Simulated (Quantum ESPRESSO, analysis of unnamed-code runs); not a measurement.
## Vibrations at O_N in GaN (F-43m) from displaced atoms (Quantum ESPRESSO)

Aim: the highest vibrational modes at O_N in GaN (F-43m), charge 0, from forces under small displacements. Model: a cell of 54 host atoms with 1 N taken out and 1 O put in.

Program: Quantum ESPRESSO 7.5. Level of theory: Quantum ESPRESSO plane-wave DFT, PBE, GBRV 1.5 PBE potentials; relaxation and finite-displacement force constants of a defect supercell. Results are calculated unless marked as measured.

**1. Starting point**

The cell holds 54 atoms: 27 Ga, 26 N and 1 O. Cell: a = 9.640 Å, b = 9.640 Å, c = 9.640 Å, α = 60.0°, β = 60.0°, γ = 60.0°. It derives from GaN. Nearest the centre at fractional (0.417, 0.417, 0.417): O28 at 0.01 Å, Ga33 at 1.94 Å, Ga29 at 1.96 Å, Ga27 at 1.96 Å, Ga45 at 1.96 Å, N34 at 3.18 Å, N16 at 3.19 Å, N26 at 3.21 Å.

The host's cell was relaxed beforehand at this level; the supercell's shortest repeat is 9.6 Å, and it is sampled at the zone centre.

**2. Relaxation**

Harmonic modes want a structure without forces; the start is slightly displaced and has no symmetry.

Contents of pw.in:

```
&CONTROL
  calculation = 'relax'
  prefix = 'pwscf'
  outdir = './tmp'
  pseudo_dir = './pseudo'
  tprnfor = .true.
  disk_io = 'low'
  nstep = 90
  forc_conv_thr = 0.00047
  etot_conv_thr = 0.0001
/
&SYSTEM
  ibrav = 0
  A = 9.63996584
  nat = 54
  ntyp = 3
  ecutwfc = 45
  ecutrho = 360
  nbnd = 333
  occupations = 'smearing'
  smearing = 'fd'
  degauss = 0.00073499
  nspin = 2
  starting_magnetization(1) = 0.0263
  starting_magnetization(2) = 0.1
  starting_magnetization(3) = 0.0833
  tot_magnetization = 1
  nosym = .true.
/
&ELECTRONS
  conv_thr = 5d-08
  electron_maxstep = 100
  mixing_beta = 0.3
/
&IONS
  ion_dynamics = 'bfgs'
/
ATOMIC_SPECIES
Ga    69.7230 ga_pbe_v1.4.uspp.F.UPF
N     14.0070 n_pbe_v1.2.uspp.F.UPF
O     15.9990 o_pbe_v1.2.uspp.F.UPF
CELL_PARAMETERS alat
   0.0000000000    0.7071067810    0.7071067810
   0.7071067810    0.0000000000    0.7071067810
   0.7071067810    0.7071067810    0.0000000000
ATOMIC_POSITIONS alat
Ga     0.0000019141    0.0004648547   -0.0004265646
N      0.1164653496    0.1171436524    0.1163081062
Ga     0.2357958451    0.2377876649   -0.0007658842
N      0.3525879178    0.3543155955    0.1184064542
Ga     0.4715685475    0.4699566918   -0.0000455165
N      0.5903375579    0.5871640232    0.1171390699
Ga     0.2327439157   -0.0020065492    0.2328364799
N      0.3531875835    0.1158789554    0.3539754838
Ga     0.4716484288    0.2354113916    0.2317861266
N      0.5884174327    0.3534779219    0.3537297018
Ga     0.7047258559    0.4706611260    0.2341796630
N      0.8236993425    0.5909064325    0.3522968487
Ga     0.4713539162    0.0013761302    0.4704964255
N      0.5890818401    0.1180230148    0.5893548967
Ga     0.7052005670    0.2358207362    0.4735188799
N      0.8225505198    0.3548906089    0.5894413683
Ga     0.9418108992    0.4745172130    0.4725906136
N      1.0587940514    0.5893715997    0.5901529925
Ga    -0.0002937492    0.2367648838    0.2355987579
N      0.1188893821    0.3557917634    0.3525020451
Ga     0.2360183485    0.4706836038    0.2359002928
N      0.3517060895    0.5883542447    0.3532481052
Ga     0.4728030171    0.7088887717    0.2336428218
N      0.5880191697    0.8259645072    0.3504531412
Ga     0.2349815578    0.2355508797    0.4733604637
N      0.3546261182    0.3530442392    0.5886821386
Ga     0.4710152111    0.4737751661    0.4707385044
O      0.5887831174    0.5898042872    0.5890677293
Ga     0.7067998023    0.7053732679    0.4713865930
N      0.8242676889    0.8267724317    0.5902718710
Ga     0.4713669526    0.2367422760    0.7065779364
N      0.5908927827    0.3535449886    0.8258656670
Ga     0.7050981225    0.4719439625    0.7044798980
N      0.8217908943    0.5887818781    0.8235576039
Ga     0.9430643111    0.7105996719    0.7058126013
N      1.0596893014    0.8252775242    0.8257250507
Ga    -0.0002744917    0.4710840885    0.4724975685
N      0.1186601179    0.5876472284    0.5891324429
Ga     0.2357571674    0.7054659796    0.4718088360
N      0.3522183912    0.8264704684    0.5895555677
Ga     0.4715434835    0.9418893881    0.4712199611
N      0.5861471134    1.0588996764    0.5898202376
Ga     0.2323901629    0.4727218622    0.7043898162
N      0.3547308923    0.5879400387    0.8261700385
Ga     0.4716082836    0.7047154318    0.7090504840
N      0.5914989790    0.8248555172    0.8245316914
Ga     0.7068580244    0.9412916827    0.7088162063
N      0.8241131593    1.0605805180    0.8237235244
Ga     0.4704303371    0.4694163521    0.9447650689
N      0.5890158871    0.5907586462    1.0606809048
Ga     0.7060262737    0.7065984515    0.9419373094
N      0.8249702957    0.8243739876    1.0601934866
Ga     0.9406639486    0.9415535712    0.9453827914
N      1.0596157177    1.0590199782    1.0611850587
K_POINTS gamma
```

On the command line:

```
$ OMP_NUM_THREADS=1 mpirun -n 4 pw.x -in pw.in > pw.out
```

Output:

```text
[shortened: banners, details of potentials and solvers, and blank lines are left out]
     gamma-point specific algorithms are used
     one sub-group per band group will be used
     scalapack distributed-memory algorithm (size of sub-group:  2*  2 procs)
     bravais-lattice index     =            0
     lattice parameter (alat)  =      18.2169  a.u.
     unit-cell volume          =    4274.7241 (a.u.)^3
     number of atoms/cell      =           54
     number of atomic types    =            3
     number of electrons       =       649.00 (up: 325.00, down: 324.00)
     number of Kohn-Sham states=          333
     kinetic-energy cutoff     =      45.0000  Ry
     charge density cutoff     =     360.0000  Ry
     scf convergence threshold =      5.0E-08
     mixing beta               =       0.3000
     number of iterations used =            8  plain     mixing
     energy convergence thresh.=      1.0E-04
     force convergence thresh. =      4.7E-04
     Exchange-correlation= SLA  PW   PBE  PBE
                           (   1   4   3   4   0   0   0)
     nstep                     =           90
     crystal axes: (cart. coord. in units of alat)
               a(1) = (   0.000000   0.707107   0.707107 )
               a(2) = (   0.707107   0.000000   0.707107 )
               a(3) = (   0.707107   0.707107   0.000000 )
     PseudoPot. # 1 for Ga read from file:
     ga_pbe_v1.4.uspp.F.UPF
     Pseudo is Ultrasoft + core correction, Zval = 19.0
[...]
PseudoPot. # 2 for N  read from file:
     n_pbe_v1.2.uspp.F.UPF
     Pseudo is Ultrasoft + core correction, Zval =  5.0
     PseudoPot. # 3 for O  read from file:
     o_pbe_v1.2.uspp.F.UPF
     Pseudo is Ultrasoft + core correction, Zval =  6.0
[...]
atomic species   valence    mass     pseudopotential
     Ga               19.00    69.72300     Ga( 1.00)
     N                 5.00    14.00700     N ( 1.00)
     O                 6.00    15.99900     O ( 1.00)
     Starting magnetic structure
     atomic species   magnetization
     Ga              0.026
     N               0.100
     O               0.083
     No symmetry found
     site n.     atom                  positions (alat units)
         1        Ga     tau(   1) = (   0.0000019   0.0004649  -0.0004266  )
         2        N      tau(   2) = (   0.1164653   0.1171437   0.1163081  )
         3        Ga     tau(   3) = (   0.2357958   0.2377877  -0.0007659  )
         4        N      tau(   4) = (   0.3525879   0.3543156   0.1184065  )
[...]
number of k points=     1  Fermi-Dirac smearing, width (Ry)=  0.0007
                       cart. coord. in units 2pi/alat
        k(    1) = (   0.0000000   0.0000000   0.0000000), wk =   1.0000000
     Dense  grid:   246405 G-vectors     FFT dimensions: ( 120, 120, 120)
     Smooth grid:    87056 G-vectors     FFT dimensions: (  80,  80,  80)
     Generating pointlists ...
     new r_m :   0.0819 (alat units)  1.4921 (a.u.) for type    1
     new r_m :   0.0819 (alat units)  1.4921 (a.u.) for type    2
     new r_m :   0.0833 (alat units)  1.5167 (a.u.) for type    3
     starting charge     621.9997, renormalised to     649.0000
     Self-consistent Calculation
     iteration #  1     ecut=    45.00 Ry     beta= 0.30
     total energy              =  -11742.40115210 Ry
     estimated scf accuracy    <     134.68925200 Ry
     total magnetization       =     1.00 Bohr mag/cell
     absolute magnetization    =     4.73 Bohr mag/cell
     iteration #  2     ecut=    45.00 Ry     beta= 0.30
     total energy              =  -11771.26441968 Ry
     estimated scf accuracy    <       1.47512496 Ry
     total magnetization       =     1.00 Bohr mag/cell
[...]
[... 79 further cycles ...]
[...]
iteration #  7     ecut=    45.00 Ry     beta= 0.30
     total energy              =  -11771.43359024 Ry
     estimated scf accuracy    <          1.0E-09 Ry
     total magnetization       =     1.00 Bohr mag/cell
     absolute magnetization    =     1.06 Bohr mag/cell
     iteration #  8     ecut=    45.00 Ry     beta= 0.30
     Magnetic moment per site  (integrated on atomic sphere of radius R)
     atom   1 (R=0.082)  charge= 15.9161  magn=  0.0025
     atom   2 (R=0.082)  charge=  4.1276  magn=  0.0123
     atom   3 (R=0.082)  charge= 15.9157  magn=  0.0047
     atom   4 (R=0.082)  charge=  4.1275  magn=  0.0123
[...]
End of self-consistent calculation
 ------ SPIN UP ------------
          k = 0.0000 0.0000 0.0000 ( 11038 PWs)   bands (ev):
   -82.6873 -82.6869 -82.6867 -82.6864 -82.5977 -82.5974 -82.5972 -82.5971
   -82.5970 -82.5969 -82.5968 -82.5968 -82.3041 -82.3040 -82.3040 -82.3039
   -82.3038 -82.3037 -82.2986 -82.2983 -82.2980 -82.2979 -82.2977 -82.2975
   -82.2932 -82.2932 -82.2930 -82.2930 -82.2929 -82.2927 -82.2535 -82.2534
[...]
------ SPIN DOWN ----------
          k = 0.0000 0.0000 0.0000 ( 11038 PWs)   bands (ev):
   -82.6849 -82.6845 -82.6843 -82.6841 -82.5961 -82.5957 -82.5956 -82.5955
   -82.5954 -82.5953 -82.5952 -82.5951 -82.3030 -82.3030 -82.3030 -82.3028
   -82.3028 -82.3027 -82.2973 -82.2970 -82.2967 -82.2966 -82.2964 -82.2963
   -82.2921 -82.2920 -82.2919 -82.2919 -82.2917 -82.2915 -82.2529 -82.2528
[...]
the spin up/dw Fermi energies are    13.3833   11.0935 ev
!    total energy              =  -11771.43359024 Ry
     estimated scf accuracy    <          6.0E-11 Ry
     smearing contrib. (-TS)   =       0.00000000 Ry
     internal energy E=F+TS    =  -11771.43359024 Ry
     The total energy is F=E-TS. E is the sum of the following terms:
     one-electron contribution =   -9192.49303976 Ry
     hartree contribution      =    4934.82104622 Ry
     xc contribution           =   -1461.76778613 Ry
     ewald contribution        =   -6051.99381058 Ry
     total magnetization       =     1.00 Bohr mag/cell
     absolute magnetization    =     1.06 Bohr mag/cell
     convergence has been achieved in   8 iterations
     Forces acting on atoms (cartesian axes, Ry/au):
     atom    1 type  1   force =    -0.00005790   -0.00001790    0.00007194
     atom    2 type  2   force =    -0.00007960    0.00000887   -0.00008383
     atom    3 type  1   force =     0.00007594    0.00023551   -0.00022909
     atom    4 type  2   force =     0.00015240    0.00002758    0.00012956
[...]
Total force =     0.002248     Total SCF correction =     0.000061
     Energy error            =      1.3E-05 Ry
     Gradient error          =      5.6E-04 Ry/Bohr
     number of scf cycles    =  11
     number of bfgs steps    =  10
     energy             old  =  -11771.4335768846 Ry
     energy             new  =  -11771.4335902425 Ry
     CASE: energy            _new < energy            _old
     new trust radius        =       0.0014416519 bohr
     new conv_thr            =       0.0000000005 Ry
ATOMIC_POSITIONS (alat)
Ga              -0.0006816110       -0.0001825045       -0.0004252780
N                0.1172509658        0.1178253892        0.1175991258
Ga               0.2350330697        0.2356214132       -0.0000266051
N                0.3529187937        0.3535892772        0.1174146321
[...]
Generating pointlists ...
     Self-consistent Calculation
     iteration #  1     ecut=    45.00 Ry     beta= 0.30
     total energy              =  -11771.43359688 Ry
     estimated scf accuracy    <       0.00000338 Ry
     total magnetization       =     1.00 Bohr mag/cell
     absolute magnetization    =     1.06 Bohr mag/cell
     iteration #  2     ecut=    45.00 Ry     beta= 0.30
     total energy              =  -11771.43359710 Ry
     estimated scf accuracy    <       0.00000062 Ry
     total magnetization       =     1.00 Bohr mag/cell
[...]
iteration #  6     ecut=    45.00 Ry     beta= 0.30
     total energy              =  -11771.43359713 Ry
     estimated scf accuracy    <          8.9E-10 Ry
     total magnetization       =     1.00 Bohr mag/cell
     absolute magnetization    =     1.06 Bohr mag/cell
     iteration #  7     ecut=    45.00 Ry     beta= 0.30
     Magnetic moment per site  (integrated on atomic sphere of radius R)
     atom   1 (R=0.082)  charge= 15.9161  magn=  0.0025
     atom   2 (R=0.082)  charge=  4.1274  magn=  0.0123
     atom   3 (R=0.082)  charge= 15.9157  magn=  0.0047
     atom   4 (R=0.082)  charge=  4.1272  magn=  0.0123
[...]
End of self-consistent calculation
 ------ SPIN UP ------------
          k = 0.0000 0.0000 0.0000 ( 11038 PWs)   bands (ev):
   -82.6877 -82.6874 -82.6873 -82.6873 -82.5981 -82.5979 -82.5978 -82.5977
   -82.5977 -82.5976 -82.5975 -82.5975 -82.3042 -82.3040 -82.3038 -82.3037
   -82.3037 -82.3035 -82.2984 -82.2981 -82.2979 -82.2978 -82.2977 -82.2976
   -82.2933 -82.2931 -82.2931 -82.2930 -82.2929 -82.2925 -82.2535 -82.2534
[...]
------ SPIN DOWN ----------
          k = 0.0000 0.0000 0.0000 ( 11038 PWs)   bands (ev):
   -82.6853 -82.6850 -82.6849 -82.6849 -82.5965 -82.5963 -82.5961 -82.5961
   -82.5960 -82.5960 -82.5959 -82.5958 -82.3032 -82.3030 -82.3027 -82.3026
   -82.3026 -82.3024 -82.2971 -82.2969 -82.2967 -82.2965 -82.2965 -82.2964
   -82.2922 -82.2920 -82.2919 -82.2918 -82.2917 -82.2913 -82.2530 -82.2529
[...]
the spin up/dw Fermi energies are    13.3832   11.0934 ev
!    total energy              =  -11771.43359713 Ry
     estimated scf accuracy    <          2.4E-10 Ry
     smearing contrib. (-TS)   =       0.00000000 Ry
     internal energy E=F+TS    =  -11771.43359713 Ry
     The total energy is F=E-TS. E is the sum of the following terms:
     one-electron contribution =   -9192.47598953 Ry
     hartree contribution      =    4934.81251754 Ry
     xc contribution           =   -1461.76778605 Ry
     ewald contribution        =   -6052.00233910 Ry
     total magnetization       =     1.00 Bohr mag/cell
     absolute magnetization    =     1.06 Bohr mag/cell
     convergence has been achieved in   7 iterations
     Forces acting on atoms (cartesian axes, Ry/au):
     atom    1 type  1   force =    -0.00001445    0.00012882    0.00006217
     atom    2 type  2   force =    -0.00001296   -0.00011036   -0.00007552
     atom    3 type  1   force =     0.00013156    0.00026298    0.00003057
     atom    4 type  2   force =     0.00011744    0.00000356    0.00020768
[...]
Total force =     0.001856     Total SCF correction =     0.000077
     Energy error            =      6.9E-06 Ry
     Gradient error          =      4.1E-04 Ry/Bohr
     bfgs converged in  12 scf cycles and  11 bfgs steps
     (criteria: energy <  1.0E-04 Ry, force <  4.7E-04 Ry/Bohr)
     End of BFGS Geometry Optimization
     Final energy             =  -11771.4335971338 Ry
Begin final coordinates
ATOMIC_POSITIONS (alat)
Ga              -0.0006816110       -0.0001825045       -0.0004252780
N                0.1172509658        0.1178253892        0.1175991258
Ga               0.2350330697        0.2356214132       -0.0000266051
N                0.3529187937        0.3535892772        0.1174146321
[...]
End final coordinates
   JOB DONE.
```

Elapsed: 17 min, on 4 MPI ranks of Arm Neoverse V1, shared host; peak memory 1.9 GiB; 69 min of CPU time.

(Continued in part 2 of 2.)

[Logs are printed without paths, hosts, clocks, repeated set-up lines and the standing remarks that a program may print on its own settings, such as how far it seeks lower states.]

[Hosts, paths, dates, database ids (printed as entryN), source tags and the programs' standing remarks are cut or masked in the printed files.]
